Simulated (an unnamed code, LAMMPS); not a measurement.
# Polycarbonate of ethylene with Li+ PF6- (capped chains of 4 units) at 300 K (104 atoms): cheaper and dearer calculations compared, part 2 of 4

Aim: see how far forces, energy, pressure and gap of polycarbonate of ethylene with Li+ PF6- (capped chains of 4 units) at 300 K (104 atoms) move when the settings change, and what each change costs. A setting counts as converged where the r.m.s. difference of forces stays under 1 % of the r.m.s. force.

unnamed code; Kohn-Sham DFT, PBE+D3(BJ), PAW (set soft_2), plane waves.

The cell: 28 C, 24 O, 44 H, 1 P, 6 F and 1 Li. The network of contacts between molecules at the start is that of the classical potential that made the cell. The density was typed from a rule of thumb and may lie off the real one at this temperature. Only the Γ point is sampled in the main run, in a cell whose shortest periodic width is 10 Å.

So far. Step 3 (Plane-wave single point): The r.m.s. force component of 0.88 eV/Å and the pressure of 0.47 GPa set the scale for the differences below.

**4. Functional r2SCAN+D3(BJ) (500 eV)**

The meta-GGA r2SCAN uses the kinetic energy density as well as the density and its gradient. Besides, the parameters of the dispersion term change with the functional and the cutoff goes from 420 to 500 eV.

This step: Kohn-Sham DFT, r2SCAN+D3(BJ), PAW (set soft_2), plane waves (unnamed code).

input.yaml

```yaml
crystal:
  lattice:
    - [10.34175, 0.0, 0.0]
    - [0.0, 10.34175, 0.0]
    - [0.0, 0.0, 10.34175]
  atoms:
    [... the 104 atom lines of step 3 ...]
kpoints:
  mp_grid: { grid: [1, 1, 1] }
hamiltonian:
  xc: r2scan
  dispersion: d3bj
scf:
  occupations: { method: fixed }
output:
  forces: true
  stress: true
  populations: true
  dos:
    method: { smearing: { sigma: 0.15 } }
    de: 0.1
    projected: { site_lists: { C: [C], F: [F], H: [H], Li: [Li], O: [O] } }
  eigenvalues: true
```

The run is started by

```sh
$ dft run input.yaml --threads 8 --pin off --max-ram 15872MiB --backend cpu --events-out ev --progress --plain --runs-dir out
```

What it wrote:

```text
Warning: the engine holds no damping parameters fitted to this dispersion correction and functional, so the run takes those fitted to r2scan beside the three-body term, which d3bj leaves out (hamiltonian.dispersion, under Limitations)
[...]
Crystal: 104 atoms, lattice volume = 1106.069 Å³
Basis set: ecut = 500 eV, 28113 PW (Γ), exchange–correlation on 320×320×320 points (64 copies of the dense FFT grid, shifted against one another)
Bands: 279, of which v1, the nominal top of the filled ones, is band 175 counted from 1 (174 counted from 0)
Symmetry: 1 space group operations
[...]
k-points: 1
[...]
SCF iter   1: F=—  HF=-27211.571452 eV  |F-HF|=—  |Δ(HF+E_count)|=         —  Δρ=8.77e-3  dr2=8.83e-1  dr2_τ=8.55e0  ethr=1.77e-3  ⟨swp⟩=5.0  Hψ=1083  notcnv=0  defer=100
[...]
SCF iter  10: F=—  HF=-27211.000639 eV  |F-HF|=—  |Δ(HF+E_count)|=   8.61e-7  Δρ=3.14e-6  dr2=1.10e-7  dr2_τ=1.45e-8  ethr=2.86e-11  ⟨swp⟩=19.0  Hψ=2153  notcnv=0
SCF iter  11: F=-27211.000639 eV  HF=-27211.000639 eV  |F-HF|=2.36e-8  |Δ(HF+E_count)|=   1.61e-7  Δρ=9.77e-7  dr2=1.14e-8  dr2_τ=1.44e-9  ethr=2.86e-11  ⟨swp⟩=5.0  Hψ=1003  notcnv=0
SCF 1 converged in 11 iterations: F = -27211.000639 eV  dr2 = 1.14e-8
[...]
SCF converged after 11 iterations
Free energy (F): -27211.000639 eV
[...]
Internal energy: -27211.000639 eV  (E = F + TS)
E sigma→0 (E₀):  -27211.000639 eV
Fermi energy:    -1.140682 eV
[...]
Σ components = -27211.000639   (vs F -27211.000639, Δ=0.00e0)
--- Forces (eV/Å), atoms counted from 1 ---
  atom   1  C      0.50728170     0.06574062     1.30537529
  atom   2  O     -1.36498221     0.14469673    -0.51187256
  atom   3  C      0.03054544    -3.32325252     2.99475194
  atom   4  O      0.62978747     2.66234266    -1.31884251
[...]
atom 104  Li    -0.20836622    -0.32117551     0.52094819
  max |Σ_I F_I| component: 6.34e-5 eV/Å
--- Stress (GPa, compression-positive) ---
       -1.726697      -0.181043       0.177971
       -0.181043      -2.442284       0.039596
        0.177971       0.039597      -1.612455
  P = ⅓ Tr σ = -1.9271 GPa (-19.271 kbar)
--- Band table (eV) ---
[...]
--- Löwdin populations: 104 sites ---
  site symbol       q [e]
     0      C      4.1856
     1      O      6.3010
     2      C      3.2501
[...]
103     Li      2.2188
  spilling = 0.012373 (of n_electrons = 350.000000)
```

It took 15 s on 8 threads of Intel Xeon Platinum 8488C (Sapphire Rapids), shared host; peak memory 3.1 GiB; 1.7 min of CPU time.

Notices of the run: dispersion damping borrowed.

Forces differ from the reference by 209 meV/Å r.m.s., 24 % of their size; the pressure by -2.4 GPa and the gap by +0.58 eV. It took 15 s and 11 cycles; the reference's time can't be set against it, since the two runs asked for unlike analyses.

**5. Support functions medium**

The cell is solved in localised support functions. Besides, the program derives a nominal cutoff of 631 eV for this run, against the reference's 420.

This step: Kohn-Sham DFT, PBE+D3(BJ), PAW (set soft_2), localised support functions (medium) (unnamed code).

input.yaml, the sections that differ from step 4:

```yaml
hamiltonian:
  xc: pbe
  dispersion: d3bj
scf:
  occupations: { method: fixed }
  eigensolver: { kind: { support_functions: { accuracy: medium } } }
  max_iter: 150
output:
  forces: true
  stress: true
  populations: true
  dos:
    method: { smearing: { sigma: 0.08 } }
    de: 0.1
    projected: { site_lists: { C: [C], F: [F], H: [H], Li: [Li], O: [O] } }
  eigenvalues: true
# crystal, kpoints: as in step 4
```

What it wrote:

```text
Warning: scf.eigensolver.kind.support_functions: disabling space-group detection — the functions' gradient is summed over unrotated k-points, so no spatial operation reduces the k-mesh or symmetrises the density; time reversal is kept, so that k and −k are solved as one point where they differ and the mesh holds both, and exact exchange and, on two spinor components, a DFT+U term hold to it where the run has them: [...]
Warning: basis.ecutwfc = 631 eV, auto-derived: no grid that the accuracy of the support functions lays serves the files at the lower one that their records recommend; a deck with other species or settings can derive another value
settings of this run that can trade accuracy for cost: scf.eigensolver.kind.support_functions [...]
[...]
Crystal: 104 atoms, lattice volume = 1106.069 Å³
Basis set: ecut = 631 eV, 39607 PW (Γ), exchange–correlation on 180×180×180 points (8 copies of the dense FFT grid, shifted against one another)
Bands: 210, of which v1, the nominal top of the filled ones, is band 175 counted from 1 (174 counted from 0)
Symmetry: 1 space group operations
k-points: 1
[...]
SCF iter   1: F=—  HF=-27179.573100 eV  |F-HF|=—  |Δ(HF+E_count)|=         —  Δρ=1.14e-1  dr2=1.49e2  ethr=1.00e-1
[...]
SCF iter  14: F=—  HF=-27152.307464 eV  |F-HF|=—  |Δ(HF+E_count)|=   9.61e-4  Δρ=9.37e-6  dr2=2.75e-6  ethr=3.51e-9  κ⁻¹=3.0e-5(r=7)
SCF iter  15: F=-27152.308258 eV  HF=-27152.308258 eV  |F-HF|=3.90e-7  |Δ(HF+E_count)|=   7.94e-4  Δρ=6.93e-6  dr2=7.33e-7  ethr=7.86e-10
SCF 1 converged in 15 iterations: F = -27152.320036 eV  dr2 = 7.33e-7
[...]
output.dos: on the support functions the solved levels are converged up to 7.316 eV from the Fermi level, so that the curves end at 6.864 eV, below the run's highest bands: a larger scf.n_extra_bands or scf.max_iter (beside forces or a stress its default or more) can extend them
SCF converged after 15 iterations
Stability not checked: this state was not tested for a lower state beside it, because the mixer in use, unlike msr1, does not test its closes by its own steps (another_mixer; see scf.mixing.algorithm and scf.lower_state_search)
Free energy (F): -27152.320036 eV
[...]
Internal energy: -27152.320036 eV  (E = F + TS)
E sigma→0 (E₀):  -27152.320036 eV
Fermi energy:    -0.706664 eV
[...]
Σ components = -27152.320036   (vs F -27152.320036, Δ=0.00e0)
--- Forces (eV/Å), atoms counted from 1 ---
  atom   1  C      0.64420176     0.12923922     1.24006535
  atom   2  O     -1.62620198     0.51261963    -0.56418344
  atom   3  C      0.11540666    -3.14311988     2.76146211
  atom   4  O      0.55539192     1.94278613    -1.10847911
[...]
atom 104  Li    -0.19840608    -0.28753994     0.49654427
  max |Σ_I F_I| component: 1.68e-3 eV/Å
--- Stress (GPa, compression-positive) ---
        0.506775      -0.231848       0.109040
       -0.231851      -0.189863       0.128954
        0.109041       0.128952       1.022811
  P = ⅓ Tr σ = 0.4466 GPa (4.466 kbar)
--- Band table (eV) ---
[...]
--- Löwdin populations: 104 sites ---
  site symbol       q [e]
     0      C      4.2032
     1      O      6.2779
     2      C      3.2938
[...]
103     Li      2.2279
  spilling = 0.012315 (of n_electrons = 350.000000)
[...]
```

It took 51 s on 8 threads; peak memory 2.7 GiB; 6.2 min of CPU time.

The program notes that the band table was not solved further than the SCF left it and it switched symmetry off.

Keys that differ from the reference: support_functions.accuracy = "medium" and scf.max_iter = 150.

Forces differ from the reference by 5.7 meV/Å r.m.s., 0.66 % of their size, within a tolerance of 1 %; the energy by -4.8 meV/atom and the pressure by -0.028 GPa. It took 51 s and 15 cycles; the reference's time can't be set against it, since the two runs asked for unlike analyses.

**6. JTH PAW set (1500 eV)**

The potentials are swapped, which tests an error that a higher cutoff doesn't remove. Both sets freeze the same number of core electrons. Besides, the cutoff goes from 420 to 1500 eV.

This step: Kohn-Sham DFT, PBE+D3(BJ), PAW (jth set), plane waves (unnamed code).

input.yaml: that of step 5 with these lines changed.

```diff
@@ -12,6 +12,5 @@
   dispersion: d3bj
+  pseudopotentials: { kind: paw, source: jth }
 scf:
   occupations: { method: fixed }
-  eigensolver: { kind: { support_functions: { accuracy: medium } } }
-  max_iter: 150
 output:
```

What it wrote:

```text
Warning: <dir> the checks of this C dataset prove no rule for summing its radial tables, as where they were carried onto another mesh than they were made on, and Gregory's rule is taken, under which a leading mesh point left out moves its sums only by what lay on the interval it spanned. [...]
Warning: <dir> the checks of this O dataset prove no rule for summing its radial tables, as where they were carried onto another mesh than they were made on, and Gregory's rule is taken, under which a leading mesh point left out moves its sums only by what lay on the interval it spanned. [...]
Warning: <dir> the checks of this H dataset prove no rule for summing its radial tables, as where they were carried onto another mesh than they were made on, and Gregory's rule is taken, under which a leading mesh point left out moves its sums only by what lay on the interval it spanned. [...]
Warning: <dir> the checks of this P dataset prove no rule for summing its radial tables, as where they were carried onto another mesh than they were made on, and Gregory's rule is taken, under which a leading mesh point left out moves its sums only by what lay on the interval it spanned. [...]
Warning: <dir> the checks of this F dataset prove no rule for summing its radial tables, as where they were carried onto another mesh than they were made on, and Gregory's rule is taken, under which a leading mesh point left out moves its sums only by what lay on the interval it spanned. [...]
Warning: <dir> the checks of this Li dataset prove no rule for summing its radial tables, as where they were carried onto another mesh than they were made on, and Gregory's rule is taken, under which a leading mesh point left out moves its sums only by what lay on the interval it spanned. [...]
[...]
Crystal: 104 atoms, lattice volume = 1106.069 Å³
Basis set: ecut = 1500 eV, 145837 PW (Γ), exchange–correlation on 384×384×384 points (8 copies of the dense FFT grid, shifted against one another)
Bands: 279, of which v1, the nominal top of the filled ones, is band 175 counted from 1 (174 counted from 0)
Symmetry: 1 space group operations
[...]
k-points: 1
[...]
SCF iter   1: F=—  HF=-27209.607526 eV  |F-HF|=—  |Δ(HF+E_count)|=         —  Δρ=1.20e-1  dr2=1.65e2  ethr=3.10e-3  ⟨swp⟩=5.0  Hψ=1516  notcnv=0  defer=98
[...]
SCF iter  12: F=—  HF=-27151.938681 eV  |F-HF|=—  |Δ(HF+E_count)|=   5.33e-7  Δρ=5.54e-6  dr2=3.27e-7  ethr=5.86e-10  ⟨swp⟩=2.0  Hψ=337  notcnv=0  defer=102
SCF iter  13: F=-27151.938681 eV  HF=-27151.938681 eV  |F-HF|=2.22e-9  |Δ(HF+E_count)|=   1.00e-7  Δρ=2.24e-6  dr2=5.06e-8  ethr=2.86e-11  ⟨swp⟩=24.0  Hψ=2989  notcnv=0
SCF 1 converged in 13 iterations: F = -27151.938681 eV  dr2 = 5.06e-8
[...]
SCF converged after 13 iterations
Free energy (F): -27151.938681 eV
[...]
Internal energy: -27151.938681 eV  (E = F + TS)
E sigma→0 (E₀):  -27151.938681 eV
Fermi energy:    -0.722531 eV
[...]
Σ components = -27151.938681   (vs F -27151.938681, Δ=0.00e0)
--- Forces (eV/Å), atoms counted from 1 ---
  atom   1  C      0.67055409     0.16187517     1.22409974
  atom   2  O     -1.64446577     0.46282304    -0.54611548
  atom   3  C      0.16205527    -3.10222757     2.75242389
  atom   4  O      0.54784568     1.91139799    -1.09969416
[...]
atom 104  Li    -0.19820218    -0.27830636     0.49815871
  max |Σ_I F_I| component: 1.11e-4 eV/Å
--- Stress (GPa, compression-positive) ---
        0.538155      -0.217542       0.096286
       -0.217542      -0.132878       0.130285
        0.096286       0.130285       1.087960
  P = ⅓ Tr σ = 0.4977 GPa (4.977 kbar)
--- Band table (eV) ---
[...]
--- Löwdin populations: 104 sites ---
  site symbol       q [e]
     0      C      4.1930
     1      O      6.2796
     2      C      3.2859
[...]
103     Li      2.8666
  spilling = 0.012269 (of n_electrons = 350.000000)
```

Wall time 40 s (8 threads); peak memory 11 GiB; 4.8 min of CPU time.

Notices of the run: radial quadrature taken.

Keys that differ from the reference: hamiltonian.pseudopotentials.kind = "paw" and hamiltonian.pseudopotentials.source = "jth".

Forces differ from the reference by 32 meV/Å r.m.s., 3.7 % of their size; the pressure by +0.023 GPa. It took 40 s and 13 cycles; the reference's time can't be set against it, since the two runs asked for unlike analyses.

**7. K-mesh 2×2×2**

Large cells are often run on few k-points; this run checks whether the reference had enough.

This step: Kohn-Sham DFT, PBE+D3(BJ), PAW (set soft_2), plane waves (unnamed code).

input.yaml, the sections that differ from step 6:

```yaml
kpoints:
  mp_grid: { grid: [2, 2, 2] }
hamiltonian:
  xc: pbe
  dispersion: d3bj
output:
  forces: true
  stress: true
  populations: true
  dos:
    method: { smearing: { sigma: 0.1 } }
    de: 0.1
    projected: { site_lists: { C: [C], F: [F], H: [H], Li: [Li], O: [O] } }
  eigenvalues: true
# crystal, scf: as in step 6
```

What it wrote:

```text
[...]
Crystal: 104 atoms, lattice volume = 1106.069 Å³
Basis set: ecut = 420 eV, 21631 PW (Γ), exchange–correlation on 144×144×144 points (8 copies of the dense FFT grid, shifted against one another)
Bands: 279, of which v1, the nominal top of the filled ones, is band 175 counted from 1 (174 counted from 0)
Symmetry: 1 space group operations
[...]
k-points: 8
[...]
SCF iter   1: F=—  HF=-27151.925203 eV  |F-HF|=—  |Δ(HF+E_count)|=         —  Δρ=5.15e-3  dr2=3.89e-1  ethr=1.77e-3  ⟨swp⟩=4.4  Hψ=8557  notcnv=0  defer=801
[...]
SCF iter   9: F=—  HF=-27151.820622 eV  |F-HF|=—  |Δ(HF+E_count)|=   2.73e-7  Δρ=5.09e-6  dr2=2.61e-7  ethr=7.30e-10  ⟨swp⟩=2.5  Hψ=2903  notcnv=0  defer=800
SCF iter  10: F=-27151.820622 eV  HF=-27151.820622 eV  |F-HF|=2.27e-8  |Δ(HF+E_count)|=   8.46e-9  Δρ=2.17e-6  dr2=4.91e-8  ethr=2.86e-11  ⟨swp⟩=20.0  Hψ=17994  notcnv=0
SCF 1 converged in 10 iterations: F = -27151.820622 eV  dr2 = 4.91e-8
[...]
SCF converged after 10 iterations
Free energy (F): -27151.820622 eV
[...]
Internal energy: -27151.820622 eV  (E = F + TS)
E sigma→0 (E₀):  -27151.820622 eV
Fermi energy:    -0.696371 eV
[...]
Σ components = -27151.820622   (vs F -27151.820622, Δ=0.00e0)
--- Forces (eV/Å), atoms counted from 1 ---
  atom   1  C      0.65780853     0.13426180     1.23661181
  atom   2  O     -1.63757206     0.51710724    -0.56517490
  atom   3  C      0.12127676    -3.13698247     2.76028506
  atom   4  O      0.55528756     1.93175576    -1.10573824
[...]
atom 104  Li    -0.19693957    -0.28772932     0.49598936
  max |Σ_I F_I| component: 1.34e-4 eV/Å
--- Stress (GPa, compression-positive) ---
        0.534816      -0.229803       0.107070
       -0.229805      -0.158647       0.127276
        0.107068       0.127276       1.060126
  P = ⅓ Tr σ = 0.4788 GPa (4.788 kbar)
--- Band table (eV; the first three rows and the last of 8) ---
[...]
--- Löwdin populations: 104 sites ---
  site symbol       q [e]
     0      C      4.2032
     1      O      6.2783
     2      C      3.2936
[...]
103     Li      2.2282
  spilling = 0.012303 (of n_electrons = 350.000000)
```

The job ended after 28 s (8 threads; peak memory 9.9 GiB; 3.6 min of CPU time).

Forces differ from the reference by 2.5 meV/Å r.m.s., 0.28 % of their size, well within a tolerance of 1 %; the gap by -0.010 eV. It took 28 s and 10 cycles; the reference's time can't be set against it, since the two runs asked for unlike analyses.

**8. Support functions high**

The cell is solved in localised support functions. Besides, the program derives a nominal cutoff of 795 eV for this run, against the reference's 420.

This step: Kohn-Sham DFT, PBE+D3(BJ), PAW (set soft_2), localised support functions (high) (unnamed code).

input.yaml, the sections that differ from step 7:

```yaml
kpoints:
  mp_grid: { grid: [1, 1, 1] }
scf:
  occupations: { method: fixed }
  eigensolver: { kind: { support_functions: { accuracy: high } } }
  max_iter: 150
output:
  forces: true
  stress: true
  populations: true
  dos:
    method: { smearing: { sigma: 0.08 } }
    de: 0.1
    projected: { site_lists: { C: [C], F: [F], H: [H], Li: [Li], O: [O] } }
  eigenvalues: true
# crystal, hamiltonian: as in step 7
```

What it wrote:

```text
[...]
Crystal: 104 atoms, lattice volume = 1106.069 Å³
Basis set: ecut = 795 eV, 56259 PW (Γ), exchange–correlation on 240×240×240 points (8 copies of the dense FFT grid, shifted against one another)
Bands: 210, of which v1, the nominal top of the filled ones, is band 175 counted from 1 (174 counted from 0)
Symmetry: 1 space group operations
k-points: 1
[...]
SCF iter   1: F=—  HF=-27180.465780 eV  |F-HF|=—  |Δ(HF+E_count)|=         —  Δρ=1.14e-1  dr2=1.50e2  ethr=1.00e-1
[...]
SCF iter  18: F=—  HF=-27152.327185 eV  |F-HF|=—  |Δ(HF+E_count)|=   2.05e-4  Δρ=8.50e-7  dr2=1.43e-8  ethr=1.45e-11  κ⁻¹=1.1e-5(r=7)
SCF iter  19: F=-27152.327315 eV  HF=-27152.327315 eV  |F-HF|=1.42e-9  |Δ(HF+E_count)|=   1.31e-4  Δρ=4.02e-7  dr2=3.71e-9  ethr=4.08e-12
SCF 1 converged in 19 iterations: F = -27152.328750 eV  dr2 = 3.71e-9
[...]
SCF converged after 19 iterations
[...]
Free energy (F): -27152.328750 eV
[...]
Internal energy: -27152.328750 eV  (E = F + TS)
E sigma→0 (E₀):  -27152.328750 eV
Fermi energy:    -0.706777 eV
[...]
Σ components = -27152.328750   (vs F -27152.328750, Δ=0.00e0)
--- Forces (eV/Å), atoms counted from 1 ---
  atom   1  C      0.64412721     0.12924573     1.23980636
  atom   2  O     -1.62652216     0.51281806    -0.56433854
  atom   3  C      0.11537476    -3.14378387     2.76156113
  atom   4  O      0.55536609     1.94351510    -1.10835693
[...]
atom 104  Li    -0.19846485    -0.28743809     0.49635275
  max |Σ_I F_I| component: 1.18e-4 eV/Å
--- Stress (GPa, compression-positive) ---
        0.504212      -0.231992       0.109234
       -0.231994      -0.192333       0.129127
        0.109232       0.129128       1.020889
  P = ⅓ Tr σ = 0.4443 GPa (4.443 kbar)
--- Band table (eV) ---
[...]
--- Löwdin populations: 104 sites ---
  site symbol       q [e]
     0      C      4.2032
     1      O      6.2779
     2      C      3.2938
[...]
103     Li      2.2279
  spilling = 0.012315 (of n_electrons = 350.000000)
[...]
```

It took 4.2 min on 8 threads; peak memory 11 GiB.

Keys that differ from the reference: support_functions.accuracy = "high" and scf.max_iter = 150.

Forces differ from the reference by 5.6 meV/Å r.m.s., 0.64 % of their size, within a tolerance of 1 %; the energy by -4.9 meV/atom and the pressure by -0.030 GPa. It took 4.2 min and 19 cycles; the reference's time can't be set against it, since the two runs asked for unlike analyses.

[end of part 2 of 4]

[Logs are printed without paths, hosts, clocks, repeated set-up lines and the standing remarks that a program may print on its own settings, such as how far it seeks lower states.]

[Hosts, paths, dates, database ids (printed as entryN), source tags and the programs' standing remarks are cut or masked in the printed files.]
